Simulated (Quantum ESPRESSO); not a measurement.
**Band extrema and thermoelectric coefficients of GaSb**

How do electrons and holes move in GaSb? Find the band edges, their curvature and the transport coefficients against doping.

Main program and level: Quantum ESPRESSO 7.5; DFT PBEsol, scalar-relativistic, plane waves, GBRV ultrasoft pseudopotentials.

## 1. The starting structure

It takes space group F-43m (No. 216, cubic). The conventional cell has a = 6.096 Å, b = 6.096 Å, c = 6.096 Å, α = 90.00°, β = 90.00°, γ = 90.00°. Sb has 4 Ga at 2.64 Å nearest. Nearest to Ga lie 4 Sb at 2.64 Å. Farther neighbours are not listed.

Coordinates:

```cif
data_structure
_symmetry_space_group_name_H-M 'P 1'
_symmetry_Int_Tables_number 1
_cell_length_a 4.3105
_cell_length_b 4.3105
_cell_length_c 4.3105
_cell_angle_alpha 60.000
_cell_angle_beta 60.000
_cell_angle_gamma 60.000
_cell_volume 56.63
loop_
_atom_site_label
_atom_site_type_symbol
_atom_site_fract_x
_atom_site_fract_y
_atom_site_fract_z
_atom_site_occupancy
Sb1 Sb 0.00000 0.00000 0.00000 1
Ga2 Ga 0.25000 0.25000 0.25000 1
```

## 2. A first look on a coarse mesh

A cheap first run: it tells metal from semiconductor and sets the mesh and the occupations of what follows.

Input file probe.in:

```
&control
   calculation = 'scf'
   prefix = 'x'
   outdir = './tmp'
   pseudo_dir = './pseudo'
   tprnfor = .true.
   tstress = .true.
   verbosity = 'high'
/
&system
   ibrav = 0
   nat = 2
   ntyp = 2
   ecutwfc = 45.0
   ecutrho = 270.0
   occupations = 'smearing'
   smearing = 'gaussian'
   degauss = 0.01
/
&electrons
   conv_thr = 1.0d-07
   mixing_beta = 0.7
   electron_maxstep = 100
/
ATOMIC_SPECIES
 Sb    121.7600  Sb.upf
 Ga     69.7230  Ga.upf
CELL_PARAMETERS angstrom
     0.000000000    3.048000000    3.048000000
     3.048000000    0.000000000    3.048000000
     3.048000000    3.048000000    0.000000000
ATOMIC_POSITIONS crystal
 Sb     0.000000000   0.000000000   0.000000000
 Ga     0.250000000   0.250000000   0.250000000
K_POINTS automatic
 6 6 6 0 0 0
```

Started as:

```sh
> OMP_NUM_THREADS=1 mpirun -n 4 pw.x -nk 4 -in probe.in > probe.out
```

What it wrote:

```text
Program PWSCF v.7.5

     This program is part of the open-source Quantum ESPRESSO suite
     for quantum simulation of materials; please cite
         "P. Giannozzi et al., J. Phys.:Condens. Matter 21 395502 (2009);
         "P. Giannozzi et al., J. Phys.:Condens. Matter 29 465901 (2017);
         "P. Giannozzi et al., J. Chem. Phys. 152 154105 (2020);
     in publications or presentations arising from this work. More details at

     Message from routine setup:
     using ibrav=0 with symmetry is DISCOURAGED, use correct ibrav instead

     G-vector sticks info
     --------------------
     sticks:   dense  smooth     PW     G-vecs:    dense   smooth      PW
     Sum        1237     823    253                28643    15593    2637

     Using Slab Decomposition

     bravais-lattice index     =            0
     lattice parameter (alat)  =       8.1457  a.u.
     unit-cell volume          =     382.1831 (a.u.)^3
     number of atoms/cell      =            2
     number of atomic types    =            2
     number of electrons       =        34.00
     number of Kohn-Sham states=           21
     kinetic-energy cutoff     =      45.0000  Ry
     charge density cutoff     =     270.0000  Ry
     scf convergence threshold =      1.0E-07
     mixing beta               =       0.7000
     number of iterations used =            8  plain     mixing
     Exchange-correlation= SLA  PW   PSX  PSC
                           (   1   4  10   8   0   0   0)

     celldm(1)=   8.145708  celldm(2)=   0.000000  celldm(3)=   0.000000
     celldm(4)=   0.000000  celldm(5)=   0.000000  celldm(6)=   0.000000

     crystal axes: (cart. coord. in units of alat)
               a(1) = (   0.000000   0.707107   0.707107 )
               a(2) = (   0.707107   0.000000   0.707107 )
               a(3) = (   0.707107   0.707107   0.000000 )

     reciprocal axes: (cart. coord. in units 2 pi/alat)
               b(1) = ( -0.707107  0.707107  0.707107 )
               b(2) = (  0.707107 -0.707107  0.707107 )
               b(3) = (  0.707107  0.707107 -0.707107 )

     PseudoPot. # 1 for Sb read from file:
     ./pseudo/Sb.upf
     Pseudo is Ultrasoft + core correction, Zval = 15.0
     Using radial grid of  891 points,  6 beta functions with:
                l(1) =   0
                l(2) =   0
                l(3) =   1
                l(4) =   1
                l(5) =   2
                l(6) =   2
     Q(r) pseudized with  8 coefficients,  rinner =    1.350   1.350   1.350
                                                       1.350   1.350

     PseudoPot. # 2 for Ga read from file:
     ./pseudo/Ga.upf
     Pseudo is Ultrasoft + core correction, Zval = 19.0
     Using radial grid of  871 points,  6 beta functions with:
                l(1) =   0
                l(2) =   0
                l(3) =   1
                l(4) =   1
                l(5) =   2
                l(6) =   2
     Q(r) pseudized with  8 coefficients,  rinner =    1.250   1.250   1.250
                                                       1.250   1.250

     atomic species   valence    mass     pseudopotential
     Sb               15.00   121.76000     Sb( 1.00)
     Ga               19.00    69.72300     Ga( 1.00)

     24 Sym. Ops. (no inversion) found

                                    s                        frac. trans.

      isym =  1     identity

 cryst.   s( 1) = (     1          0          0      )
                  (     0          1          0      )
                  (     0          0          1      )

 cart.    s( 1) = (  1.0000000 -0.0000000  0.0000000 )
                  ( -0.0000000  1.0000000  0.0000000 )
                  ( -0.0000000  0.0000000  1.0000000 )

      isym =  2     180 deg rotation - cart. axis [0,0,1]

 cryst.   s( 2) = (     0          1         -1      )
                  (     1          0         -1      )
                  (     0          0         -1      )

 cart.    s( 2) = ( -1.0000000  0.0000000  0.0000000 )
                  (  0.0000000 -1.0000000  0.0000000 )
                  (  0.0000000 -0.0000000  1.0000000 )

      isym =  3     180 deg rotation - cart. axis [0,1,0]

 cryst.   s( 3) = (     0         -1          1      )
                  (     0         -1          0      )
                  (     1         -1          0      )

 cart.    s( 3) = ( -1.0000000 -0.0000000 -0.0000000 )
                  (  0.0000000  1.0000000 -0.0000000 )
                  (  0.0000000  0.0000000 -1.0000000 )

      isym =  4     180 deg rotation - cart. axis [1,0,0]

 cryst.   s( 4) = (    -1          0          0      )
                  (    -1          0          1      )
                  (    -1          1          0      )

 cart.    s( 4) = (  1.0000000  0.0000000 -0.0000000 )
                  ( -0.0000000 -1.0000000 -0.0000000 )
                  ( -0.0000000 -0.0000000 -1.0000000 )

      isym =  5     120 deg rotation - cart. axis [-1,-1,-1]

 cryst.   s( 5) = (     0          0          1      )
[...]
cart.    s( 5) = (  0.0000000  1.0000000 -0.0000000 )
[...]
isym =  6     120 deg rotation - cart. axis [-1,1,1]

 cryst.   s( 6) = (     1         -1          0      )
[...]
cart.    s( 6) = ( -0.0000000 -1.0000000 -0.0000000 )
[...]
isym =  7     120 deg rotation - cart. axis [1,1,-1]

 cryst.   s( 7) = (    -1          1          0      )
[...]
cart.    s( 7) = ( -0.0000000  1.0000000  0.0000000 )
[...]
isym =  8     120 deg rotation - cart. axis [1,-1,1]

 cryst.   s( 8) = (     0          0         -1      )
[...]
cart.    s( 8) = (  0.0000000 -1.0000000  0.0000000 )
[...]
isym =  9     120 deg rotation - cart. axis [1,1,1]

 cryst.   s( 9) = (     0          1          0      )
[...]
cart.    s( 9) = ( -0.0000000  0.0000000  1.0000000 )
[...]
isym = 10     120 deg rotation - cart. axis [-1,1,-1]

 cryst.   s(10) = (    -1          0          1      )
[...]
cart.    s(10) = (  0.0000000 -0.0000000  1.0000000 )
[...]
isym = 11     120 deg rotation - cart. axis [1,-1,-1]

 cryst.   s(11) = (     1          0         -1      )
[...]
cart.    s(11) = (  0.0000000  0.0000000 -1.0000000 )
[...]
isym = 12     120 deg rotation - cart. axis [-1,-1,1]

 cryst.   s(12) = (     0         -1          0      )
[...]
-6.7433  -6.7008  -6.7008  -6.6606  -6.6606  -1.6578   1.8274   7.0965
     7.0965   8.6396  12.0025  12.0025  14.6235

     occupation numbers
     1.0000   1.0000   1.0000   1.0000   1.0000   1.0000   1.0000   1.0000
     1.0000   1.0000   1.0000   1.0000   1.0000   1.0000   1.0000   1.0000
     1.0000   0.0012   0.0000   0.0000   0.0000

          k = 0.2357 0.0000-0.0000 (  1960 PWs)   bands (ev):

[...]
7.2222   9.8972  10.9431  12.5751  12.5751

     occupation numbers
[...]
1.0000   0.0000   0.0000   0.0000   0.0000

          k = 0.3536 0.1179-0.1179 (  1955 PWs)   bands (ev):

[...]
6.6866  10.0454  11.3213  12.9657  13.3270

     occupation numbers
[...]
1.0000   0.0000   0.0000   0.0000   0.0000

          k =-0.2357-0.4714 0.4714 (  1942 PWs)   bands (ev):

[...]
6.6196   9.9238  11.9186  13.0560  14.2165

     occupation numbers
[...]
1.0000   0.0000   0.0000   0.0000   0.0000

          k =-0.1179-0.3536 0.3536 (  1952 PWs)   bands (ev):

[...]
7.0397  10.0264  12.1612  12.5954  14.4720

     occupation numbers
[...]
1.0000   0.0000   0.0000   0.0000   0.0000

          k = 0.0000-0.2357 0.2357 (  1957 PWs)   bands (ev):

[...]
occupation numbers
[...]
k = 0.4714 0.0000-0.0000 (  1956 PWs)   bands (ev):

[...]
occupation numbers
[...]
k =-0.1179-0.5893 0.5893 (  1941 PWs)   bands (ev):

[...]
occupation numbers
[...]
k =-0.0000-0.4714 0.4714 (  1935 PWs)   bands (ev):

[...]
occupation numbers
[...]
k =-0.7071 0.0000 0.0000 (  1964 PWs)   bands (ev):

[...]
5.6497   9.1081   9.4168  17.0537  17.0537

     occupation numbers
[...]
1.0000   0.0000   0.0000   0.0000   0.0000

          k =-0.2357-0.4714 0.7071 (  1961 PWs)   bands (ev):

[...]
6.2292  10.8716  11.4486  12.4532  14.8981

     occupation numbers
[...]
1.0000   0.0000   0.0000   0.0000   0.0000

          k =-0.1179-0.3536 0.5893 (  1944 PWs)   bands (ev):

   -86.1410 -86.1410 -86.1410 -20.4625 -20.4608 -20.4578 -20.4430 -20.4411
    -6.7522  -6.6950  -6.6910  -6.6655  -6.6613  -1.0698   1.7756   4.7400
     5.8553  11.0952  11.8437  13.6821  14.1787

     occupation numbers
     1.0000   1.0000   1.0000   1.0000   1.0000   1.0000   1.0000   1.0000
     1.0000   1.0000   1.0000   1.0000   1.0000   1.0000   1.0000   1.0000
     1.0000   0.0000   0.0000   0.0000   0.0000

          k =-0.7071 0.2357 0.0000 (  1940 PWs)   bands (ev):

   -86.1411 -86.1409 -86.1409 -20.4643 -20.4592 -20.4569 -20.4438 -20.4404
    -6.7570  -6.6909  -6.6875  -6.6690  -6.6599  -0.7844   1.5025   5.0185
     5.1938  10.8043  11.0370  14.3577  14.3982

     occupation numbers
     1.0000   1.0000   1.0000   1.0000   1.0000   1.0000   1.0000   1.0000
     1.0000   1.0000   1.0000   1.0000   1.0000   1.0000   1.0000   1.0000
     1.0000   0.0000   0.0000   0.0000   0.0000

     the Fermi energy is     8.3476 ev

!    total energy              =    -599.60968986 Ry
     estimated scf accuracy    <       0.00000003 Ry
     smearing contrib. (-TS)   =      -0.00008151 Ry
     internal energy E=F+TS    =    -599.60960835 Ry

     The total energy is F=E-TS. E is the sum of the following terms:
     one-electron contribution =    -496.49141549 Ry
     hartree contribution      =     261.36959846 Ry
     xc contribution           =     -91.58021121 Ry
     ewald contribution        =    -272.90758010 Ry

     convergence has been achieved in  12 iterations

     Forces acting on atoms (cartesian axes, Ry/au):

     atom    1 type  1   force =     0.00000000    0.00000000    0.00000000
     atom    2 type  2   force =     0.00000000   -0.00000000    0.00000000
     The non-local contrib.  to forces
     atom    1 type  1   force =     0.00000000    0.00000000    0.00000000
     atom    2 type  2   force =     0.00000000    0.00000000   -0.00000000
     The ionic contribution  to forces
     atom    1 type  1   force =    -0.00000000   -0.00000000   -0.00000000
     atom    2 type  2   force =    -0.00000000    0.00000000   -0.00000000
     The local contribution  to forces
     atom    1 type  1   force =     0.00000000    0.00000000   -0.00000000
     atom    2 type  2   force =     0.00000000    0.00000000    0.00000000
     The core correction contribution to forces
     atom    1 type  1   force =     0.00000000    0.00000000   -0.00000000
     atom    2 type  2   force =     0.00000000    0.00000000    0.00000000
     The Hubbard contrib.    to forces
     atom    1 type  1   force =     0.00000000    0.00000000    0.00000000
     atom    2 type  2   force =     0.00000000    0.00000000    0.00000000
     The SCF correction term to forces
     atom    1 type  1   force =    -0.00000000   -0.00000000   -0.00000000
     atom    2 type  2   force =     0.00000000   -0.00000000    0.00000000

     Total force =     0.000000     Total SCF correction =     0.000000

     Computing stress (Cartesian axis) and pressure

          total   stress  (Ry/bohr**3)                   (kbar)     P=        3.13
   0.00002130   0.00000000   0.00000000            3.13        0.00        0.00
   0.00000000   0.00002130   0.00000000            0.00        3.13        0.00
   0.00000000   0.00000000   0.00002130            0.00        0.00        3.13

     kinetic stress (kbar)  15015.12      0.00      0.00
                                0.00  15015.12      0.00
                                0.00      0.00  15015.12

     local   stress (kbar)  -8674.02      0.00      0.00
                                0.00  -8674.02      0.00
                                0.00      0.00  -8674.02

     nonloc. stress (kbar)   3515.72     -0.00      0.00
                               -0.00   3515.72      0.00
                                0.00      0.00   3515.72

     hartree stress (kbar)  33534.36     -0.00     -0.00
                               -0.00  33534.36      0.00
                               -0.00      0.00  33534.36

     exc-cor stress (kbar)   3405.59     -0.00      0.00
                               -0.00   3405.59      0.00
                                0.00      0.00   3405.59

     corecor stress (kbar) -11778.92     -0.00      0.00
                               -0.00 -11778.92     -0.00
                                0.00     -0.00 -11778.92

     ewald   stress (kbar) -35014.71      0.00      0.00
                                0.00 -35014.71      0.00
                                0.00      0.00 -35014.71

     hubbard stress (kbar)      0.00      0.00      0.00
                                0.00      0.00      0.00
                                0.00      0.00      0.00

     DFT-D   stress (kbar)      0.00      0.00      0.00
[...]
XDM     stress (kbar)      0.00      0.00      0.00
[...]
dft-nl  stress (kbar)      0.00      0.00      0.00
                                0.00      0.00      0.00
                                0.00      0.00      0.00

     TS-vdW  stress (kbar)      0.00      0.00      0.00
                                0.00      0.00      0.00
                                0.00      0.00      0.00

     MDB     stress (kbar)      0.00      0.00      0.00
                                0.00      0.00      0.00
                                0.00      0.00      0.00

     3D-RISM stress (kbar)      0.00      0.00      0.00
                                0.00      0.00      0.00
                                0.00      0.00      0.00

     Writing all to output data dir ./tmp/x.save/ :
     XML data file, charge density, pseudopotentials, collected wavefunctions

   JOB DONE.
```

Wall time 10 s (4 MPI ranks of Arm Neoverse N1, shared host); peak memory 0.08 GiB.

Numbers from this step:

* free energy: -8158.1054 eV
* energy per atom: -4079.0524 eV
* volume per atom: 28.32 Å³
* pressure: 0.313 GPa
* gap on the ground-state mesh: 0 eV

The cell starts near rest (0.3 GPa), and the mesh shows no gap.

(Part 1 of 6 ends here.)

[Launcher and loader lines and one remark on files are left out of these logs.]

[Logs are printed without paths, hosts, clocks, repeated set-up lines and the standing remarks that a program may print on its own settings, such as how far it seeks lower states.]

[Hosts, paths, dates, database ids (printed as entryN), source tags and the programs' standing remarks are cut or masked in the printed files.]
